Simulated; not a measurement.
# Thickness series of a NbN/SiC/Mo junction

Aim: the conductance of NbN/SiC/Mo junctions as the barrier thickens. The lower electrode is NbN rock salt(001), the upper one Mo bcc(001); the barrier is SiC zinc blende(001) (Si and Si faces). In the first transport cell, after relaxation, the nearest pair of electrode and barrier is Nb–Si at 2.75 Å, at a slant, at the lower face and Mo–Si at 2.65 Å, at a slant, at the upper one. All share a net of side 3.111 Å, which strains the lower electrode by -0.5 %, the upper one by -1.2 % and the barrier by +0.4 %, against typed lattice constants near PBE's. The first steps treat the bulk electrodes alone.

Main program and level: unnamed code; PBE DFT, plane waves, PAW files, in the first sound run; inputs show where later runs differ.

## (1) Starting point

The structure is tetragonal, space group I4/mmm (No. 139). Conventional cell: a = 3.111 Å, b = 3.111 Å, c = 4.434 Å, α = 90.00°, β = 90.00°, γ = 90.00°. Nearest to N lie 6 Nb at 2.20 to 2.22 Å. Nearest to Nb lie 6 N at 2.20 to 2.22 Å. Farther neighbours and most contacts between anions are not listed.

As a file:

```cif
data_structure
_symmetry_space_group_name_H-M 'P 1'
_symmetry_Int_Tables_number 1
_cell_length_a 3.1110
_cell_length_b 3.1110
_cell_length_c 4.4343
_cell_angle_alpha 90.000
_cell_angle_beta 90.000
_cell_angle_gamma 90.000
_cell_volume 42.92
loop_
_atom_site_label
_atom_site_type_symbol
_atom_site_fract_x
_atom_site_fract_y
_atom_site_fract_z
_atom_site_occupancy
N1 N 0.00000 0.00000 0.00000 1
Nb2 Nb 0.50000 0.50000 0.00000 1
N3 N 0.50000 0.50000 0.50000 1
Nb4 Nb 0.00000 0.00000 0.50000 1
```

## (2) The strained electrode, 4 atoms, electrode NbN rock salt(001)

The electrode is held to the junction's net and relaxed along the normal; its spacing is used for the ideal lead layers.

Input file input.yaml:

```yaml
crystal:
  lattice:
    - [3.111, 0.0, 0.0]
    - [0.0, 3.111, 0.0]
    - [0.0, 0.0, 4.4342671252]
  atoms:
    - { symbol: "N", position: [0.0, 0.0, 0.0] }
    - { symbol: Nb, position: [0.5, 0.5, 0.0] }
    - { symbol: "N", position: [0.5, 0.5, 0.5] }
    - { symbol: Nb, position: [0.0, 0.0, 0.5] }
kpoints:
  mp_grid: { grid: [12, 12, 7] }
scf:
  occupations: { method: fermi_dirac, width: 0.1 }
  max_iter: 150
hamiltonian:
  xc: pbe
relax:
  f_tol: 0.01
  max_steps: 40
  cell: { fix: [a, b, angles] }
```

Launch:

```
$ dft run input.yaml --threads 4 --pin off --max-ram 12288MiB --backend cpu --events-out ev --progress --plain --runs-dir out
```

Numbers of over 12 decimals in the logs are rounded to 6 here.

The program printed:

```text
Engine: dft, aarch64-unknown-linux-gnu
Pseudopotentials: kind: paw
Pseudopotential: N, paw, valence charge 5, recommended cutoff 420 eV (normal), N.paw
Pseudopotential: Nb, paw, valence charge 13, recommended cutoff 420 eV (normal), Nb.paw
Functional definition: PBE
  parameter kappa = 0.804
  parameter beta = 0.066725
  exchange = pbe_x(kappa = kappa, mu = beta*pi^2/3)
  correlation = pbe_c(beta = beta)
Crystal: 4 atoms, lattice volume = 42.916 Å³
Basis set: ecut = 420 eV, 855 PW (Γ), exchange–correlation on 48×48×60 points (8 copies of the dense FFT grid, shifted against one another)
Bands: 22, of which v1, the nominal top of the filled ones, is band 18 counted from 1 (17 counted from 0)
Symmetry: 32 space group operations
Space group: I4/mmm (ITA 139), of the structure as read, at distance tolerance 3.5e-5 Å
k-points: 112 of 1008
Non-local potential: N, projectors of the file, l = 0: 2, l = 1: 2, l = 2: 1
Non-local potential: Nb, projectors of the file, l = 0: 3, l = 1: 2, l = 2: 2, l = 3: 1
PAW form: soft (Blöchl's): semilocal exchange-correlation on the pseudo side does not see the compensation charge
PAW one-centre angular grid: N, 110 points (default); XC on 64 Gauss nodes
PAW one-centre angular grid: Nb, 590 points (default); XC on 64 Gauss nodes
Initial density: superposition of atomic densities (neutral atoms: chi_scale 0, normalization atom), corrected by the library's trained network
Initial wavefunctions: pseudopotential atomic-orbital guess
Functional: x = pbe(κ = 0.804, μ = 0.219515), c = pbe(β = 0.066725)
SCF iter   1: F=—  HF=-9876.454244 eV  |F-HF|=—  |Δ(HF+E_count)|=         —  Δρ=1.86e-3  dr2=5.39e-4  ethr=1.77e-3  ⟨swp⟩=5.0  Hψ=23363  notcnv=0
automatic band count: the SCF goes on with 26 bands, as 22 were too few: the levels above may hold too much charge
preconditioner: auto → Kerker (q_TF=auto, 2.650 Å⁻¹)  [metal: Δε(μ)=0.008 eV  Ē_g=10.084 eV  σ=0.100 eV  W_gap=0.02  n_scr=14 (ndim 8)  ℏωp=25.3 eV  f_vac=0.000  D(μ)=1.89/eV (n_scr^D=14)]
SCF iter   2: F=—  HF=-9876.454080 eV  |F-HF|=—  |Δ(HF+E_count)|=   1.64e-4  Δρ=1.13e-3  dr2=2.35e-4  ethr=1.50e-6  ⟨swp⟩=2.0  Hψ=5151  notcnv=0
SCF iter   3: F=—  HF=-9876.454275 eV  |F-HF|=—  |Δ(HF+E_count)|=   1.95e-4  Δρ=1.86e-4  dr2=1.32e-5  ethr=6.52e-7  ⟨swp⟩=2.0  Hψ=3826  notcnv=0
SCF iter   4: F=—  HF=-9876.454480 eV  |F-HF|=—  |Δ(HF+E_count)|=   2.05e-4  Δρ=8.45e-5  dr2=2.54e-6  ethr=3.65e-8  ⟨swp⟩=2.6  Hψ=4495  notcnv=0
iter 5 did not close the SCF: its close was put off for the readings that it lacked (scf_convergence_deferred on its scf_iter line)
SCF iter   5: F=-9876.454481 eV  HF=-9876.454481 eV  |F-HF|=1.69e-8  |Δ(HF+E_count)|=   2.07e-7  Δρ=1.14e-5  dr2=2.18e-8  ethr=7.05e-9  ⟨swp⟩=2.2  Hψ=4148  notcnv=0
SCF iter   6: F=-9876.454481 eV  HF=-9876.454481 eV  |F-HF|=6.80e-10  |Δ(HF+E_count)|=   1.81e-8  Δρ=1.95e-6  dr2=8.19e-10  ethr=6.06e-11  ⟨swp⟩=1.9  Hψ=8630  notcnv=0
SCF 1 converged in 6 iterations: F = -9876.454481 eV  dr2 = 8.19e-10
  greatest PAW one-centre occupation: 0.998 electrons in one spin orbital (limit 2), on the Nb atom at site 3 (counted from 0), in its partial waves of l = 0
relax step   1: F+E_penalty+E_count = -9876.45448059 eV  Δ(F+E_penalty+E_count) = +0.000e0 eV  max|allowed force component| = 4.303e-29 eV/Å  Δτ_max = 0.0000 Å  P = +2.315 GPa  Ω = 42.916 Å³  fix = [a, b, alpha, beta, gamma]  reactions: a +3.551, b +3.551 GPa  (6 SCF iters, dr2 threshold 1.00e-7 eV, accepted)
Crystal: 4 atoms, lattice volume = 42.906 Å³
Bands: 26, of which v1, the nominal top of the filled ones, is band 18 counted from 1 (17 counted from 0)
Initial density: handed on by an earlier stage of this run
Initial wavefunctions: those handed on with the density
iter 1 solved again at ethr=4.30e-9 eV; its pass at ethr=3.10e-3 eV (dr2=1.55e-6 eV) is discarded
SCF iter   1: F=—  HF=-9876.454305 eV  |F-HF|=—  |Δ(HF+E_count)|=         —  Δρ=6.90e-5  dr2=1.65e-6  ethr=4.30e-9  ⟨swp⟩=2.0  Hψ=13139  notcnv=0
preconditioner: auto → Kerker (q_TF=auto, 2.650 Å⁻¹)  [metal: Δε(μ)=0.016 eV  Ē_g=10.081 eV  σ=0.100 eV  W_gap=0.04  n_scr=14 (ndim 8)  ℏωp=25.4 eV  f_vac=0.000  D(μ)=1.89/eV (n_scr^D=14)]
SCF iter   2: F=—  HF=-9876.454512 eV  |F-HF|=—  |Δ(HF+E_count)|=   2.08e-4  Δρ=4.05e-5  dr2=5.94e-7  ethr=4.30e-9  ⟨swp⟩=2.0  Hψ=4616  notcnv=0
iter 3 did not close the SCF: its close was put off for the readings that it lacked (scf_convergence_deferred on its scf_iter line)
SCF iter   3: F=-9876.454512 eV  HF=-9876.454512 eV  |F-HF|=3.13e-9  |Δ(HF+E_count)|=   1.57e-7  Δρ=8.81e-6  dr2=1.44e-8  ethr=1.65e-9  ⟨swp⟩=2.0  Hψ=3813  notcnv=0
iter 4 did not close the SCF: its close was put off for the readings that it lacked (scf_convergence_deferred on its scf_iter line)
SCF iter   4: F=-9876.454512 eV  HF=-9876.454512 eV  |F-HF|=1.71e-10  |Δ(HF+E_count)|=   1.71e-9  Δρ=2.71e-6  dr2=1.56e-9  ethr=4.01e-11  ⟨swp⟩=2.0  Hψ=3783  notcnv=0
iter 5 did not close the SCF: its close was put off for the readings that it lacked (scf_convergence_deferred on its scf_iter line)
SCF iter   5: F=-9876.454512 eV  HF=-9876.454512 eV  |F-HF|=2.91e-11  |Δ(HF+E_count)|=  2.84e-10  Δρ=7.20e-7  dr2=9.10e-11  ethr=4.32e-12  ⟨swp⟩=2.0  Hψ=4366  notcnv=0
SCF iter   6: F=-9876.454512 eV  HF=-9876.454512 eV  |F-HF|=1.82e-12  |Δ(HF+E_count)|=  4.18e-11  Δρ=1.44e-7  dr2=4.55e-12  ethr=1.00e-12  ⟨swp⟩=1.0  Hψ=6272  notcnv=0
SCF 2 converged in 6 iterations: F = -9876.454512 eV  dr2 = 4.55e-12
relax step   2: F+E_penalty+E_count = -9876.45451225 eV  Δ(F+E_penalty+E_count) = -3.166e-5 eV  max|allowed force component| = 3.155e-30 eV/Å  Δτ_max = 0.0000 Å  P = +2.388 GPa  Ω = 42.906 Å³  energy of the carried Pulay correction = +2.676e-5 eV  fix = [a, b, alpha, beta, gamma]  reactions: a +3.582, b +3.582 GPa  (6 SCF iters, dr2 threshold 6.07e-8 eV, accepted)
Initial wavefunctions: pseudopotential atomic-orbital guess (no wavefunctions were taken with the density)
iter 1 solved again at ethr=4.05e-8 eV; its pass at ethr=3.10e-3 eV (dr2=1.46e-5 eV) is discarded
SCF iter   1: F=—  HF=-9876.454270 eV  |F-HF|=—  |Δ(HF+E_count)|=         —  Δρ=1.18e-5  dr2=2.54e-8  ethr=4.05e-8  ⟨swp⟩=3.0  Hψ=19776  notcnv=0
SCF iter   2: F=—  HF=-9876.454478 eV  |F-HF|=—  |Δ(HF+E_count)|=   2.08e-4  Δρ=4.68e-6  dr2=4.09e-9  ethr=7.05e-11  ⟨swp⟩=3.1  Hψ=5750  notcnv=0
SCF iter   3: F=—  HF=-9876.454478 eV  |F-HF|=—  |Δ(HF+E_count)|=   1.10e-9  Δρ=3.21e-6  dr2=1.86e-9  ethr=1.14e-11  ⟨swp⟩=1.0  Hψ=2912  notcnv=0
iter 4 did not close the SCF: its close was put off for the readings that it lacked (scf_convergence_deferred on its scf_iter line)
SCF iter   4: F=-9876.454478 eV  HF=-9876.454478 eV  |F-HF|=5.46e-12  |Δ(HF+E_count)|=   1.07e-9  Δρ=4.43e-7  dr2=3.86e-11  ethr=5.16e-12  ⟨swp⟩=2.5  Hψ=4228  notcnv=0
iter 5 did not close the SCF: its close was put off for the readings that it lacked (scf_convergence_deferred on its scf_iter line)
SCF iter   5: F=-9876.454478 eV  HF=-9876.454478 eV  |F-HF|=5.46e-12  |Δ(HF+E_count)|=  5.46e-12  Δρ=3.29e-7  dr2=2.16e-11  ethr=1.00e-12  ⟨swp⟩=1.0  Hψ=2912  notcnv=0
iter 6 did not close the SCF: its close was put off for the readings that it lacked (scf_convergence_deferred on its scf_iter line)
SCF iter   6: F=-9876.454478 eV  HF=-9876.454478 eV  |F-HF|=1.82e-12  |Δ(HF+E_count)|=  1.09e-11  Δρ=2.14e-7  dr2=8.44e-12  ethr=1.00e-12  ⟨swp⟩=1.0  Hψ=2912  notcnv=0
iter 7 did not close the SCF: its close was put off for the readings that it lacked (scf_convergence_deferred on its scf_iter line)
SCF iter   7: F=-9876.454478 eV  HF=-9876.454478 eV  |F-HF|=0.00e0  |Δ(HF+E_count)|=    0.00e0  Δρ=9.88e-8  dr2=1.73e-12  ethr=1.00e-12  ⟨swp⟩=1.0  Hψ=2912  notcnv=0
SCF iter   8: F=-9876.454478 eV  HF=-9876.454478 eV  |F-HF|=3.64e-12  |Δ(HF+E_count)|=  3.64e-12  Δρ=4.07e-8  dr2=2.98e-13  ethr=1.00e-12  ⟨swp⟩=2.0  Hψ=6957  notcnv=0
SCF 3 converged in 8 iterations: F = -9876.454478 eV  dr2 = 2.98e-13
relax step   3: F+E_penalty+E_count = -9876.45447775 eV  Δ(F+E_penalty+E_count) = +3.450e-5 eV  max|allowed force component| = 1.479e-30 eV/Å  Δτ_max = 0.0000 Å  P = +2.387 GPa  Ω = 42.906 Å³  fix = [a, b, alpha, beta, gamma]  reactions: a +3.581, b +3.581 GPa  stress off target by 3.78e-4 GPa on what of the cell is left free  SCF on the basis re-selected at this cell (its energy is not comparable with the rows above)  (8 SCF iters)
basis re-selected at this cell: Δ(F+E_penalty+E_count) = +3.450e-5 eV, ΔP = -0.001 GPa vs the last step (what re-selecting the basis moved, of the pressure what is left beyond the Pulay correction that the steps carried, after the strain that the cell walked since its last selection, with what the two solves' SCF thresholds leave and, on support functions, any second-order correction that the steps lacked; it is no m [...]
SCF converged after 8 iterations
Free energy (F): -9876.454478 eV
Harris-Foulkes:  -9876.454478 eV  (|F-HF|=3.64e-12)
Internal energy: -9876.393042 eV  (E = F + TS)
E sigma→0 (E₀):  -9876.423760 eV
Entropy (-TS):   -0.061436 eV (-15.359 meV/atom)
Fermi energy:    20.312806 eV
--- Per-component energies (eV) ---
  E_band       = -28.450057
  E_kinetic    = 1056.194198
  E_local      = -1461.283633  (includes V_loc(G=0)·N_el)
  E_nonlocal   = 327.534205
  E_hartree    = 441.683265
  E_xc         = -474.228109
  E_vxc        = -582.913562  (∫ρ·V_xc dr)
  E_paw        = -6400.077078  (= ΣΔE_a)
  E_vpaw       = -251.347968  (= ΣTr[D̂ρ^β])
  E_aug_tail   = 0.000173  (compensation charges beyond the density's cutoff)
  E_ewald      = -3366.216063
  E_smearing   = -0.061436  (= −TS)
  E_closure    = 0.000000  (closes the sum)
  Σ components = -9876.454478   (vs F -9876.454478, Δ=0.00e0)
--- Forces (eV/Å), atoms counted from 1 ---
  atom   1  N      0.00000000     0.00000000     0.00000000
  atom   2  Nb     0.00000000    -0.00000000     0.00000000
  atom   3  N      0.00000000    -0.00000000    -0.00000000
  atom   4  Nb     0.00000000    -0.00000000     0.00000000
  max |Σ_I F_I| component: 4.34e-30 eV/Å
--- Stress (GPa, compression-positive) ---
        3.581001      -0.000000       0.000000
       -0.000000       3.581001      -0.000000
        0.000000      -0.000000      -0.000378
  P = ⅓ Tr σ = 2.3872 GPa (23.872 kbar)
--- Relaxed structure (2 steps of the walk, 2 accepted, 1 SCFs on fresh bases) ---
  F+E_penalty+E_count = -9876.45447775 eV   max|allowed force component| = 1.479e-30 eV/Å   (the final SCF, on the basis selected at the relaxed cell)
  cell:  # Å, volume = 42.9061 Å³
    - [3.111, 0, 0]
    - [0, 3.111, 0]
    - [0, 0, 4.433219]
  atoms:
    - { symbol: N, position: [0.0, 0.0, 0.0] }
    - { symbol: Nb, position: [0.5, 0.5, 0] }
    - { symbol: N, position: [0.5, 0.5, 0.5] }
    - { symbol: Nb, position: [0, 0.0, 0.5] }
```

Elapsed: 6.9 s, on 4 threads of Arm Neoverse V1, shared host; peak memory 0.41 GiB; 21 s of CPU time.

Little changed from the start: no atom moved by 0.005 Å and no cell edge by 0.1 %.

Numbers from this step:

```
free energy  : -9876.4545 eV
Fermi energy : 20.31 eV
pressure     : 2.387 GPa
```

## (3) Layer spacing of the electrode, 2 atoms, electrode Mo bcc(001)

System of this step: Mo. The structure is tetragonal, space group I4/mmm (No. 139). The conventional cell has a = 3.111 Å, b = 3.111 Å, c = 3.177 Å, α = 90.00°, β = 90.00°, γ = 90.00°. Nearest to Mo lie 8 Mo at 2.71 Å.

The electrode is held to the junction's net and relaxed along the normal; its spacing is used for the ideal lead layers.

input.yaml, the sections that differ from step 2:

```yaml
crystal:
  lattice:
    - [3.111, 0.0, 0.0]
    - [0.0, 3.111, 0.0]
    - [0.0, 0.0, 3.1773]
  atoms:
    - { symbol: Mo, position: [0.0, 0.0, 0.0] }
    - { symbol: Mo, position: [0.5, 0.5, 0.5] }
kpoints:
  mp_grid: { grid: [12, 12, 10] }
# scf, hamiltonian, relax: as in step 2
```

The program printed:

```text
[...]
Crystal: 2 atoms, lattice volume = 30.751 Å³
Basis set: ecut = 420 eV, 619 PW (Γ), exchange–correlation on 48×48×48 points (8 copies of the dense FFT grid, shifted against one another)
Bands: 18, of which v1, the nominal top of the filled ones, is band 14 counted from 1 (13 counted from 0)
Symmetry: 32 space group operations
[...]
k-points: 168 of 1440
[...]
SCF iter   1: F=—  HF=-9912.039159 eV  |F-HF|=—  |Δ(HF+E_count)|=         —  Δρ=3.10e-3  dr2=1.32e-3  ethr=1.77e-3  ⟨swp⟩=5.1  Hψ=13401  notcnv=0
[...]
SCF iter   6: F=-9912.038981 eV  HF=-9912.038981 eV  |F-HF|=2.39e-8  |Δ(HF+E_count)|=   1.43e-7  Δρ=1.26e-5  dr2=2.79e-8  ethr=3.57e-10  ⟨swp⟩=4.0  Hψ=10489  notcnv=0
SCF 1 converged in 6 iterations: F = -9912.038981 eV  dr2 = 2.79e-8
[...]
relax step   1: F+E_penalty+E_count = -9912.03898126 eV  Δ(F+E_penalty+E_count) = +0.000e0 eV  max|allowed force component| = 1.726e-30 eV/Å  Δτ_max = 0.0000 Å  P = +7.362 GPa  Ω = 30.751 Å³  fix = [a, b, alpha, beta, gamma]  reactions: a +9.670, b +9.670 GPa  (6 SCF iters, dr2 threshold 1.00e-7 eV, accepted)
Crystal: 2 atoms, lattice volume = 31.313 Å³
[...]
SCF iter   6: F=-9912.033494 eV  HF=-9912.033494 eV  |F-HF|=3.64e-12  |Δ(HF+E_count)|=  3.71e-10  Δρ=2.41e-7  dr2=5.82e-12  ethr=3.66e-12  ⟨swp⟩=1.0  Hψ=9024  notcnv=0
SCF 2 converged in 6 iterations: F = -9912.033494 eV  dr2 = 5.82e-12
relax step   2: F+E_penalty+E_count = -9912.03349400 eV  Δ(F+E_penalty+E_count) = +5.487e-3 eV  max|allowed force component| = 6.409e-30 eV/Å  Δτ_max = 0.0000 Å  P = +2.455 GPa  Ω = 31.313 Å³  energy of the carried Pulay correction = -1.754e-4 eV  fix = [a, b, alpha, beta, gamma]  (6 SCF iters, dr2 threshold 2.00e-7 eV, rejected (line search))
Crystal: 2 atoms, lattice volume = 30.936 Å³
[...]
SCF iter   6: F=-9912.040428 eV  HF=-9912.040428 eV  |F-HF|=1.82e-12  |Δ(HF+E_count)|=  2.00e-10  Δρ=1.77e-7  dr2=2.70e-12  ethr=1.00e-12  ⟨swp⟩=5.9  Hψ=13830  notcnv=0
SCF 3 converged in 6 iterations: F = -9912.040428 eV  dr2 = 2.70e-12
relax step   3: F+E_penalty+E_count = -9912.04042848 eV  Δ(F+E_penalty+E_count) = -1.447e-3 eV  max|allowed force component| = 2.071e-30 eV/Å  Δτ_max = 0.0000 Å  P = +5.682 GPa  Ω = 30.936 Å³  energy of the carried Pulay correction = -5.819e-5 eV  fix = [a, b, alpha, beta, gamma]  reactions: a +8.586, b +8.586 GPa  (6 SCF iters, accepted)
[...]
relax step   4: F+E_penalty+E_count = -9912.04043439 eV  Δ(F+E_penalty+E_count) = -5.900e-6 eV  max|allowed force component| = 1.021e-29 eV/Å  Δτ_max = 0.0000 Å  P = +5.756 GPa  Ω = 30.928 Å³  energy of the carried Pulay correction = -5.557e-5 eV  fix = [a, b, alpha, beta, gamma]  reactions: a +8.634, b +8.634 GPa  (6 SCF iters, dr2 threshold 3.99e-8 eV, accepted)
[...]
SCF iter   8: F=-9912.040489 eV  HF=-9912.040489 eV  |F-HF|=3.64e-12  |Δ(HF+E_count)|=  3.64e-12  Δρ=1.12e-10  dr2=1.25e-18  ethr=1.00e-12  ⟨swp⟩=1.0  Hψ=6722  notcnv=0
SCF 5 converged in 8 iterations: F = -9912.040489 eV  dr2 = 1.25e-18
relax step   5: F+E_penalty+E_count = -9912.04048933 eV  Δ(F+E_penalty+E_count) = -5.495e-5 eV  max|allowed force component| = 1.627e-30 eV/Å  Δτ_max = 0.0000 Å  P = +5.755 GPa  Ω = 30.928 Å³  fix = [a, b, alpha, beta, gamma]  reactions: a +8.633, b +8.633 GPa  stress off target by 9.13e-4 GPa on what of the cell is left free  SCF on the basis re-selected at this cell (its energy is not comparable with the rows above)  (8 SCF iters)
basis re-selected at this cell: Δ(F+E_penalty+E_count) = -5.495e-5 eV, ΔP = -0.001 GPa vs the last step (what re-selecting the basis moved, of the pressure what is left beyond the Pulay correction that the steps carried, after the strain that the cell walked since its last selection, with what the two solves' SCF thresholds leave and, on support functions, any second-order correction that the steps lacked; it is no m [...]
SCF converged after 8 iterations
Free energy (F): -9912.040489 eV
[...]
Internal energy: -9912.000406 eV  (E = F + TS)
E sigma→0 (E₀):  -9912.020448 eV
Entropy (-TS):   -0.040083 eV (-20.042 meV/atom)
Fermi energy:    21.380271 eV
[...]
--- Stress (GPa, compression-positive) ---
        8.632706      -0.000000       0.000000
       -0.000000       8.632706       0.000000
        0.000000       0.000000      -0.000913
  P = ⅓ Tr σ = 5.7548 GPa (57.548 kbar)
--- Band table (eV; the first three rows and the last of 168) ---
  k-point 0: bands = [... 10 lower, 15.8910, 19.8924, 19.8924, 20.1985, 22.8461, 23.2392, 25.3484, 25.4440]
  k-point 1: bands = [... 10 lower, 16.0051, 19.8964, 19.8964, 20.2925, 22.5542, 23.3169, 24.8711, 24.8711]
  k-point 2: bands = [... 10 lower, 16.4999, 19.9338, 19.9338, 20.5709, 21.7840, 23.5281, 23.7292, 23.7292]
  k-point 167: bands = [... 10 lower, 18.7767, 18.7767, 18.7767, 18.7767, 23.7350, 23.7350, 23.9644, 23.9644]
--- Relaxed structure (4 steps of the walk, 3 accepted, 1 SCFs on fresh bases) ---
[...]
cell:  # Å, volume = 30.9280 Å³
    - [3.111, 0, 0.0]
    - [0, 3.111, 0.0]
    - [0.0, 0.0, 3.195598]
  atoms:
    - { symbol: Mo, position: [0.0, 0.0, 0.0] }
    - { symbol: Mo, position: [0.5, 0.5, 0.5] }
```

Run time: 6.6 s. Hardware: 4 threads; peak memory 0.39 GiB.

The steps of the relaxation:

| step | energy less that of the first step (eV) | largest force component (eV/Å) | pressure (GPa) | volume (Å³) |
| --- | --- | --- | --- | --- |
| 1 | 0.0000 | 0.0000 | 7.36 | 30.75 |
| 2 | 0.0055 | 0.0000 | 2.45 | 31.31 |
| 3 | -0.0014 | 0.0000 | 5.68 | 30.94 |
| 4 | -0.0015 | 0.0000 | 5.76 | 30.93 |
| 5* | -0.0015 | 0.0000 | 5.75 | 30.93 |

Relaxation steps marked * repeat the geometry before them on a plane-wave basis chosen anew for their cell, so energy and pressure can jump there. Relaxation step 2 was tried and not accepted.

Forces are held to the 32 operations that the run works with; a distortion that breaks them can't arise in this run.

```
conventional cell, symmetrised  before  after  change
                         a (Å)   3.111  3.111  +0.0 %
                         b (Å)   3.111  3.111  +0.0 %
                         c (Å)   3.177  3.196  +0.6 %
              volume (Å³/atom)   15.38  15.46  +0.6 %
```

Final coordinates:

```xyz
2
Lattice="3.1110 0.0000 0.0000 0.0000 3.1110 0.0000 0.0000 0.0000 3.1956" Properties=species:S:1:pos:R:3 pbc="T T T"
Mo    0.0000    0.0000    0.0000
Mo    1.5555    1.5555    1.5978
```

This step gave:

* free energy: -9912.0405 eV
* Fermi energy: 21.38 eV
* pressure: 5.755 GPa

[end of part 1 of 7]

[Logs are printed without paths, hosts, clocks, repeated set-up lines and the standing remarks that a program may print on its own settings, such as how far it seeks lower states.]

[Hosts, paths, dates, database ids (printed as entryN), source tags and the programs' standing remarks are cut or masked in the printed files.]
